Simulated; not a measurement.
# Ge5H (hydrogen-terminated (111) film, 10 layers): band gap by G0W0 on PBEsol

Wanted: the fundamental gap of Ge5H (hydrogen-terminated (111) film, 10 layers) with a many-body correction, and what it costs.

Calculated with an electronic-structure code; PBEsol, then G0W0 on it, plane waves, PAW.

## 1. Set-up

The cell holds 12 atoms: 10 Ge and 2 H. Cell: a = 4.001 Å, b = 4.001 Å, c = 61.200 Å, α = 90.0°, β = 90.0°, γ = 120.0°. It derives from Ge. Vacuum lies along c.

The start is a generated structure, not a measured one. The Coulomb interaction is cut off across the vacuum.

## 2. Relaxing the structure

Gaps follow bond lengths, so the structure is brought to rest first.

This step: DFT, PBEsol, plane waves, PAW; PAW set soft_1.

Input file input.yaml:

```yaml
crystal:
  lattice:
    - [4.000810168, 0.0, 0.0]
    - [-2.000405084, 3.4648032412, 0.0]
    - [0.0, 0.0, 61.2]
  atoms:
    - { symbol: Ge, position: [0.333333333, 0.666666667, 0.3865747282] }
    - { symbol: Ge, position: [0.0, 0.0, 0.399918878] }
    - { symbol: Ge, position: [0.0, 0.0, 0.4399513266] }
    - { symbol: Ge, position: [0.666666667, 0.333333333, 0.4532954764] }
    - { symbol: Ge, position: [0.666666667, 0.333333333, 0.4933279251] }
    - { symbol: Ge, position: [0.333333333, 0.666666667, 0.5066720749] }
    - { symbol: Ge, position: [0.333333333, 0.666666667, 0.5467045236] }
    - { symbol: Ge, position: [0.0, 0.0, 0.5600486734] }
    - { symbol: Ge, position: [0.0, 0.0, 0.600081122] }
    - { symbol: Ge, position: [0.666666667, 0.333333333, 0.6134252718] }
    - { symbol: H, position: [0.333333333, 0.666666667, 0.3612479311] }
    - { symbol: H, position: [0.666666667, 0.333333333, 0.6387520689] }
  periodic: [true, true, false]
kpoints:
  mp_grid: { grid: [6, 6, 1] }
hamiltonian:
  xc: pbesol
  pseudopotentials: { kind: paw, paw: { folder: soft_1 }, xc_functional: pbe }
scf:
  occupations: { method: fermi_dirac, width: 0.02 }
relax:
  f_tol: 0.02
  max_steps: 100
```

On the command line:

```
$ dft run input.yaml --threads 3 --pin off --max-ram 92160MiB --backend cuda --events-out ev --progress --plain --runs-dir out --devices 1 --max-vram 13GiB
```

Numbers of over 12 decimals in the logs are rounded to 6 here.

Output:

```text
GPUs: using 1 of 1 available (devices: 1).
Engine: dft, x86_64-unknown-linux-gnu
Pseudopotentials: kind: paw
Pseudopotential: Ge, paw, valence charge 14, recommended cutoff 420 eV (normal), soft_1/Ge.paw
Pseudopotential: H, paw, valence charge 1, recommended cutoff 420 eV (normal), soft_1/H.paw
Functional definition: PBEsol
  exchange = pbesol_x
  correlation = pbesol_c
device memory: the entry about to start is reckoned to put 6.1 GiB on a device that reports 56.1 GiB free (of which the cap on the GPU budget leaves the run 13.0 GiB)
GPU FFT provider: cuFFT
GPU libraries: cuBLAS 13.8.2, cuFFT 12.4.0, cuSOLVER 12.3.4
Crystal: 12 atoms, lattice volume = 848.356 Å³
Basis set: ecut = 420 eV, 16705 PW (Γ), exchange–correlation on 54×54×864 points (8 copies of the dense FFT grid, shifted against one another)
Bands: 86, of which v1, the nominal top of the filled ones, is band 71 counted from 1 (70 counted from 0)
Symmetry: 12 space group operations
Space group: P-3m1 (ITA 164), of the structure as read, at distance tolerance 9.5e-5 Å
k-points: 7 of 36
Non-local potential: Ge, projectors of the file, l = 0: 2, l = 1: 2, l = 2: 3, l = 3: 1
Non-local potential: H, projectors of the file, l = 0: 2, l = 1: 1
PAW form: soft (Blöchl's): semilocal exchange-correlation on the pseudo side does not see the compensation charge
PAW frozen core: Ge, regenerated for the run's functional, and the local potential with it (the file was generated under x = pbe(κ = 0.804, μ = 0.219515), c = pbe(β = 0.066725))
PAW one-centre angular grid: Ge, 590 points (default); XC on 64 Gauss nodes
PAW one-centre angular grid: H, 110 points (default); XC on 64 Gauss nodes
Initial density: superposition of atomic densities (neutral atoms: chi_scale 0, normalization atom)
Initial wavefunctions: pseudopotential atomic-orbital guess
GPU buffer pool allocated for 314928 grid points (all kernels)
GPU transforms: local potential and band sums: pruned to the plane-wave sphere, on 27×27×432
Functional: x = pbesol(κ = 0.804, μ = 0.123457), c = pbesol(β = 0.046)
iter 1 solved again at ethr=2.50e-3 eV; its pass at ethr=3.10e-3 eV (dr2=3.56e0 eV) is discarded
SCF iter   1: F=—  HF=-42566.430438 eV  |F-HF|=—  |Δ(HF+E_count)|=         —  Δρ=2.24e-2  dr2=3.53e0  ethr=2.50e-3  ⟨swp⟩=1.7  Hψ=3390  notcnv=0
preconditioner: auto → Resta (q_TF=auto, 2.025 Å⁻¹)  ε∞=1.5  [insulator: Δε(μ)=0.387 eV  Ē_g=22.213 eV  σ=0.020 eV  W_gap=1.00  n_scr=140 (ndim 8)  ℏωp=15.2 eV  f_vac=0.695  D(μ)=0.00/eV (n_scr^D=0)  ε∞_Penn≈1.5  vacuum switching on, ρ_ref=3.6e-2 e/Å³]
SCF iter   2: F=—  HF=-42565.780551 eV  |F-HF|=—  |Δ(HF+E_count)|=   6.50e-1  Δρ=1.07e-2  dr2=8.14e-1  ethr=2.48e-3  ⟨swp⟩=3.7  Hψ=903  notcnv=0
SCF iter   3: F=—  HF=-42566.000179 eV  |F-HF|=—  |Δ(HF+E_count)|=   2.20e-1  Δρ=4.35e-3  dr2=4.54e0  ethr=5.73e-4  ⟨swp⟩=3.9  Hψ=975  notcnv=0  defer=53  recentre
SCF iter   4: F=—  HF=-42565.633869 eV  |F-HF|=—  |Δ(HF+E_count)|=   3.66e-1  Δρ=1.49e-3  dr2=3.81e-2  ethr=5.73e-4  ⟨swp⟩=3.6  Hψ=1080  notcnv=0  defer=57
SCF iter   5: F=—  HF=-42565.629901 eV  |F-HF|=—  |Δ(HF+E_count)|=   3.97e-3  Δρ=7.32e-4  dr2=3.95e-3  ethr=2.68e-5  ⟨swp⟩=3.7  Hψ=922  notcnv=0  defer=57
SCF iter   6: F=—  HF=-42565.630311 eV  |F-HF|=—  |Δ(HF+E_count)|=   4.10e-4  Δρ=2.43e-4  dr2=3.18e-4  ethr=2.78e-6  ⟨swp⟩=3.0  Hψ=763  notcnv=0  defer=57
SCF iter   7: F=—  HF=-42565.630356 eV  |F-HF|=—  |Δ(HF+E_count)|=   4.50e-5  Δρ=4.42e-5  dr2=4.71e-5  ethr=2.24e-7  ⟨swp⟩=3.0  Hψ=1036  notcnv=0  defer=57
SCF iter   8: F=-42565.630357 eV  HF=-42565.630357 eV  |F-HF|=1.11e-7  |Δ(HF+E_count)|=   1.68e-6  Δρ=1.51e-5  dr2=2.09e-6  ethr=7.04e-9  ⟨swp⟩=5.6  Hψ=2248  notcnv=0
SCF 1 converged in 8 iterations: F = -42565.630357 eV  dr2 = 2.09e-6
  greatest PAW one-centre occupation: 0.998 electrons in one spin orbital (limit 2), on the Ge atom at site 9 (counted from 0), in its partial waves of l = 2
relax step   1: F+E_penalty+E_count = -42565.63035734 eV  Δ(F+E_penalty+E_count) = +0.000e0 eV  max|allowed force component| = 2.693e-1 eV/Å  Δτ_max = 0.0000 Å  (8 SCF iters, dr2 threshold 1.00e-5 eV, accepted)
[...]
relax step   2: F+E_penalty+E_count = -42565.63674753 eV  Δ(F+E_penalty+E_count) = -6.390e-3 eV  max|allowed force component| = 9.822e-2 eV/Å  Δτ_max = 0.0514 Å  (7 SCF iters, dr2 threshold 4.53e-6 eV, accepted)
[...]
relax step   3: F+E_penalty+E_count = -42565.63906939 eV  Δ(F+E_penalty+E_count) = -2.322e-3 eV  max|allowed force component| = 4.240e-3 eV/Å  Δτ_max = 0.0164 Å  (7 SCF iters, dr2 threshold 6.03e-7 eV, accepted)
[...]
relax step   4: F+E_penalty+E_count = -42565.63906938 eV  Δ(F+E_penalty+E_count) = +5.501e-9 eV  max|allowed force component| = 4.247e-3 eV/Å  Δτ_max = 0.0000 Å  (2 SCF iters, accepted)
SCF converged after 2 iterations
Free energy (F): -42565.639069 eV
Harris-Foulkes:  -42565.639069 eV  (|F-HF|=1.27e-9)
Internal energy: -42565.639054 eV  (E = F + TS)
E sigma→0 (E₀):  -42565.639062 eV
Entropy (-TS):   -0.000015 eV (-0.001 meV/atom)
Fermi energy:    -4.121601 eV
--- Per-component energies (eV) ---
  E_band       = -3295.224836
  E_kinetic    = 954.502953
  E_local      = -1319559.164799  (includes V_loc(G=0)·N_el)
  E_nonlocal   = 2198.793542
  E_hartree    = 658354.519237
  E_xc         = -726.896115
  E_vxc        = -672.474226  (∫ρ·V_xc dr)
  E_paw        = -19729.349101  (= ΣΔE_a)
  E_vpaw       = -2925.847213  (= ΣTr[D̂ρ^β])
  E_aug_tail   = -0.001602  (compensation charges beyond the density's cutoff)
  E_ewald      = 635932.777453
  E_core_change = 9.179378  (= ΣΔE_core)
  E_smearing   = -0.000015  (= −TS)
  E_closure    = 0.000000  (closes the sum)
  Σ components = -42565.639069   (vs F -42565.639069, Δ=0.00e0)
--- Forces (eV/Å), atoms counted from 1 ---
  atom   1  Ge     0.00000000     0.00000000     0.00251456
  atom   2  Ge     0.00000000    -0.00000000     0.00423387
  atom   3  Ge    -0.00000000     0.00000000    -0.00249123
  atom   4  Ge     0.00000000    -0.00000000     0.00066103
  atom   5  Ge    -0.00000000     0.00000000    -0.00005185
  atom   6  Ge     0.00000000    -0.00000000     0.00005185
  atom   7  Ge     0.00000000     0.00000000    -0.00066103
  atom   8  Ge    -0.00000000    -0.00000000     0.00249123
  atom   9  Ge     0.00000000     0.00000000    -0.00423387
  atom  10  Ge     0.00000000    -0.00000000    -0.00251456
  atom  11  H      0.00000000    -0.00000000    -0.00424690
  atom  12  H      0.00000000     0.00000000     0.00424690
  max |Σ_I F_I| component: 1.82e-17 eV/Å
--- Relaxed structure (4 steps of the walk, 4 accepted, 0 SCFs on fresh bases) ---
  F+E_penalty+E_count = -42565.63906938 eV   max|allowed force component| = 4.247e-3 eV/Å
  cell:  # Å, volume = 848.3556 Å³
    - [4.000810, 0.0, 0.0]
    - [-2.000405, 3.464803, 0.0]
    - [0.0, 0.0, 61.2]
  atoms:
    - { symbol: Ge, position: [0.333333, 0.666667, 0.387163] }
    - { symbol: Ge, position: [0, 0, 0.399940] }
    - { symbol: Ge, position: [0, 0, 0.439883] }
    - { symbol: Ge, position: [0.666667, 0.333333, 0.453250] }
    - { symbol: Ge, position: [0.666667, 0.333333, 0.493317] }
    - { symbol: Ge, position: [0.333333, 0.666667, 0.506683] }
    - { symbol: Ge, position: [0.333333, 0.666667, 0.546750] }
    - { symbol: Ge, position: [0, 0, 0.560117] }
    - { symbol: Ge, position: [0, 0, 0.600060] }
    - { symbol: Ge, position: [0.666667, 0.333333, 0.612837] }
    - { symbol: H, position: [0.333333, 0.666667, 0.361789] }
    - { symbol: H, position: [0.666667, 0.333333, 0.638211] }
```

Wall time 22 s (1 × NVIDIA H100 80GB HBM3 (shared by 6 runs) with 3 threads of AMD EPYC 7R13 (Zen 3), shared host); peak memory 1.1 GiB.

Step by step:

| step | energy less that of the first step (eV) | largest force component (eV/Å) |
| --- | --- | --- |
| 1 | 0.0000 | 0.2693 |
| 2 | -0.0064 | 0.0982 |
| 3 | -0.0087 | 0.0042 |
| 4 | -0.0087 | 0.0042 |

Forces are held to the 12 operations that the run works with; a distortion that breaks them can't arise in this run.

The atoms that moved most (Å):

| atom | dx | dy | dz | length |
| --- | --- | --- | --- | --- |
| Ge10 | 0.000 | 0.000 | -0.036 | 0.036 |
| Ge1 | 0.000 | 0.000 | 0.036 | 0.036 |
| H11 | 0.000 | 0.000 | 0.033 | 0.033 |
| H12 | 0.000 | 0.000 | -0.033 | 0.033 |

## 3. The PBEsol band structure

Levels along a band path, at the cheap level, show where the edges lie and whether the meshes to come will hold them.

The cell differs from the one that the last finished run ended in (c 61.200 → 57.000 Å).

Input file input.yaml:

```yaml
crystal:
  lattice:
    - [4.000810168, 0.0, 0.0]
    - [-2.000405084, 3.4648032412, 0.0]
    - [0.0, 0.0, 57.0]
  atoms:
    - { symbol: Ge, position: [0.3333333333, 0.6666666667, 0.3788484004] }
    - { symbol: Ge, position: [0.0, 0.0, 0.3925667021] }
    - { symbol: Ge, position: [0.0, 0.0, 0.4354536141] }
    - { symbol: Ge, position: [0.6666666667, 0.3333333333, 0.4498048235] }
    - { symbol: Ge, position: [0.6666666667, 0.3333333333, 0.4928244269] }
    - { symbol: Ge, position: [0.3333333333, 0.6666666667, 0.5071755731] }
    - { symbol: Ge, position: [0.3333333333, 0.6666666667, 0.5501951765] }
    - { symbol: Ge, position: [0.0, 0.0, 0.5645463859] }
    - { symbol: Ge, position: [0.0, 0.0, 0.6074332979] }
    - { symbol: Ge, position: [0.6666666667, 0.3333333333, 0.6211515996] }
    - { symbol: H, position: [0.3333333333, 0.6666666667, 0.3516051831] }
    - { symbol: H, position: [0.6666666667, 0.3333333333, 0.6483948169] }
  periodic: [true, true, false]
kpoints:
  mp_grid: { grid: [6, 6, 1] }
  band_path:
    path:
      - [0, 0, 0]
      - [0.5, 0, 0]
      - [0.3333333333333, 0.3333333333333, 0]
      - [0, 0, 0]
    npoints: 10
hamiltonian:
  xc: pbesol
  pseudopotentials: { kind: paw, paw: { folder: soft_1 }, xc_functional: pbe }
scf:
  occupations: { method: fermi_dirac, width: 0.02 }
  n_extra_bands: 8
output:
  eigenvalues: true
  forces: true
  stress: true
  write_density: true
  write_potential: true
  elf: true
  volumetric_format: npy
```

Output:

```text
[...]
GPUs: using 1 of 1 available (devices: 1).
[...]
GPU FFT provider: cuFFT
GPU libraries: cuBLAS 13.8.2, cuFFT 12.4.0, cuSOLVER 12.3.4
Crystal: 12 atoms, lattice volume = 790.135 Å³
Basis set: ecut = 420 eV, 15563 PW (Γ), exchange–correlation on 54×54×768 points (8 copies of the dense FFT grid, shifted against one another)
Bands: 79, of which v1, the nominal top of the filled ones, is band 71 counted from 1 (70 counted from 0)
Symmetry: 12 space group operations
[...]
k-points: 7 of 36
[...]
GPU buffer pool allocated for 279936 grid points (all kernels)
[...]
SCF iter  10: F=-42565.639084 eV  HF=-42565.639084 eV  |F-HF|=4.98e-8  |Δ(HF+E_count)|=   2.07e-8  Δρ=1.06e-6  dr2=4.90e-8  ethr=7.04e-11  ⟨swp⟩=21.7  Hψ=5742  notcnv=0
SCF 1 converged in 10 iterations: F = -42565.639084 eV  dr2 = 4.90e-8
[...]
NSCF: frozen V_eff on 31 k-points
WARN: The output density's exchange-correlation potential varies sharply where the density is thin. Do not read a vacuum level from v_tot or v_xc, or from such a field of the output density. On a cell that repeats whose density bears no net charge and no dipole along the vacuum's axis use v_es (v_loc + v_h of the components); under efield.dipole_correction with no amplitude use v_es + v_field, which holds any externa [...]
SCF converged after 10 iterations
Free energy (F): -42565.639084 eV
[...]
Internal energy: -42565.639069 eV  (E = F + TS)
E sigma→0 (E₀):  -42565.639076 eV
Entropy (-TS):   -0.000015 eV (-0.001 meV/atom)
Fermi energy:    -4.121549 eV
[...]
--- Forces (eV/Å), atoms counted from 1 ---
  atom   1  Ge     0.00000000    -0.00000000     0.00253987
  atom   2  Ge     0.00000000     0.00000000     0.00422554
  atom   3  Ge     0.00000000    -0.00000000    -0.00247936
  atom   4  Ge     0.00000000     0.00000000     0.00065954
  atom   5  Ge     0.00000000    -0.00000000    -0.00009664
  atom   6  Ge     0.00000000     0.00000000     0.00009664
  atom   7  Ge     0.00000000    -0.00000000    -0.00065954
  atom   8  Ge     0.00000000     0.00000000     0.00247936
  atom   9  Ge     0.00000000    -0.00000000    -0.00422554
  atom  10  Ge     0.00000000     0.00000000    -0.00253987
  atom  11  H      0.00000000     0.00000000    -0.00429152
  atom  12  H      0.00000000    -0.00000000     0.00429152
  max |Σ_I F_I| component: 1.85e-17 eV/Å
--- 2D stress c σ (N/m, compression-positive) ---
        0.768445       0.000000       0.000000
        0.000000       0.768445       0.000000
        0.000000       0.000000       0.000000
  P = ½ c Tr σ = 0.7684 N/m
--- Band table (eV; the first three rows and the last of 7) ---
  k-point 0: bands = [... 67 lower, -4.6076, -4.6076, -4.2783, -4.2783, -3.9787, -3.8180, -3.7065, -3.5114, ... 4 higher]
  k-point 1: bands = [... 67 lower, -5.5069, -5.1292, -5.0786, -4.7208, -2.8419, -2.5534, -2.5201, -2.4290, ... 4 higher]
  k-point 2: bands = [... 67 lower, -6.2426, -5.7924, -5.7643, -5.4199, -3.3672, -3.3249, -3.0369, -2.6929, ... 4 higher]
  k-point 6: bands = [... 67 lower, -6.9323, -6.7138, -6.7138, -6.6278, -2.3630, -2.3630, -2.3166, -1.3492, ... 4 higher]
  ° read free of the cell's end (the report's vacuum.weakly_bound_levels)
```

Run time: 15 s. Hardware: 1 × NVIDIA H100 80GB HBM3 (shared by 6 runs) with 3 threads; peak memory 1.3 GiB; 15 s of CPU time.

Reading the cycles: dr2 is the Hartree energy of the density residual (eV), the measure of convergence; HF is the Harris–Foulkes estimate of the energy, which meets the free energy F at convergence.

This step gave:

- filled bands: 71
- gap: 0.2996 eV
- valence top at: Γ
- conduction bottom at: Γ
- least direct gap: 0.2996 eV
- cell height: 57 Å
- thickness between outer atoms: 16.92 Å
- ionisation potential (top face): 4.278 eV
- electron affinity (top face): 3.979 eV

The gap is direct, at Γ.

The electronic bands at the labelled points (eV, zero at the top of the highest nominally filled band):

| point | band 68 | band 69 | band 70 | band 71 | band 72 | band 73 | band 74 | band 75 |
| --- | --- | --- | --- | --- | --- | --- | --- | --- |
| Γ | -0.33 | -0.33 | 0.00 | 0.00 | 0.30 | 0.46 | 0.57 | 0.77 |
| halfway | -1.63 | -1.19 | -1.17 | -0.82 | 1.16 | 1.28 | 1.51 | 1.73 |
| M | -2.25 | -1.80 | -1.76 | -1.42 | 0.73 | 0.87 | 1.08 | 1.26 |
| halfway | -2.88 | -2.66 | -2.14 | -1.80 | 1.42 | 1.89 | 2.33 | 2.47 |
| K | -2.65 | -2.44 | -2.44 | -2.35 | 1.92 | 1.92 | 1.96 | 2.93 |
| halfway | -2.09 | -2.06 | -1.88 | -0.96 | 2.08 | 2.13 | 2.46 | 2.91 |
| Γ | -0.33 | -0.33 | 0.00 | 0.00 | 0.30 | 0.46 | 0.57 | 0.77 |

Valence density in the ca plane at fractional y = 0.333, with atoms of Ge and H within 0.2 Å of it. It is the smooth field of the valence electrons, not physical close to the nuclei.

Ten steps, logarithmic in the rise over the least value, from '0' (0 e/Å³) to '9' (36 e/Å³), each cell a mean:
```
00000000000000000000000000000000011110000111
00000000000000000000000000000000012321111232
00000000000000000000000000000000126862113785
00000000000000000000000000000000127983124897
00000000000000000000000000000000125762112675
00000000000000000000000000000000012321111232
00000000000000000000000000000000011110000111
00000000000000000000000011110000011000000001
00000000000000000000000111110000010000000001
00000000000000000000000111110000011000000001
00000000000000000000000011100000011100000011
```
Columns run along c (16.0 Å, from fractional 0.22 to 0.51 of the cell), rows up along a (4.0 Å). Atoms in or near the plane, at fractional coordinates: Ge at (0.45, 0.67), Ge at (0.49, 0.67).

Electrostatic potential energy in the ca plane at fractional y = 0.333, with atoms of Ge and H within 0.2 Å of it. With pseudopotentials it is smooth inside the atoms' cores, unlike the true potential.

Values in eV, 6 rows by 16 columns, each cell a mean:
```
-15  -3  -1  -2  -2  -1  -6 -17  -5  -1   0   0   0   0   0   0
-24  -6  -1  -1  -1  -1 -13 -24 -19 -11   0   0   0   0   0   0
-24  -5  -1  -1  -1  -1 -12 -25 -15  -7   0   0   0   0   0   0
-10  -3  -2  -3  -3  -2  -5 -11  -3  -1   0   0   0   0   0   0
 -5  -5  -3  -7  -6  -3  -6  -4  -1   0   0   0   0   0   0   0
 -5  -4  -3  -6  -5  -2  -5  -4  -1   0   0   0   0   0   0   0
```
Columns run along c (16.0 Å, from fractional 0.49 to 0.78 of the cell; values clipped at the 3rd and 97th percentile), rows up along a (4.0 Å). Atoms in or near the plane, at fractional coordinates: Ge at (0.62, 0.67), H at (0.65, 0.67).

(Continued in part 2 of 2.)

[Paths, hosts, dates, memory and timing lines, banners, echoed tables and standing remarks are left out of the program output.]

[Logs are printed without paths, hosts, clocks, repeated set-up lines and the standing remarks that a program may print on its own settings, such as how far it seeks lower states.]

[Runs of the session that timed out or met a known fault of the program may be left out.]

[Cells called generated may have been cut or substituted from an entry of the Crystallography Open Database or the Materials Project.]

[Hosts, paths, dates, database ids (printed as entryN), source tags and the programs' standing remarks are cut or masked in the printed files.]
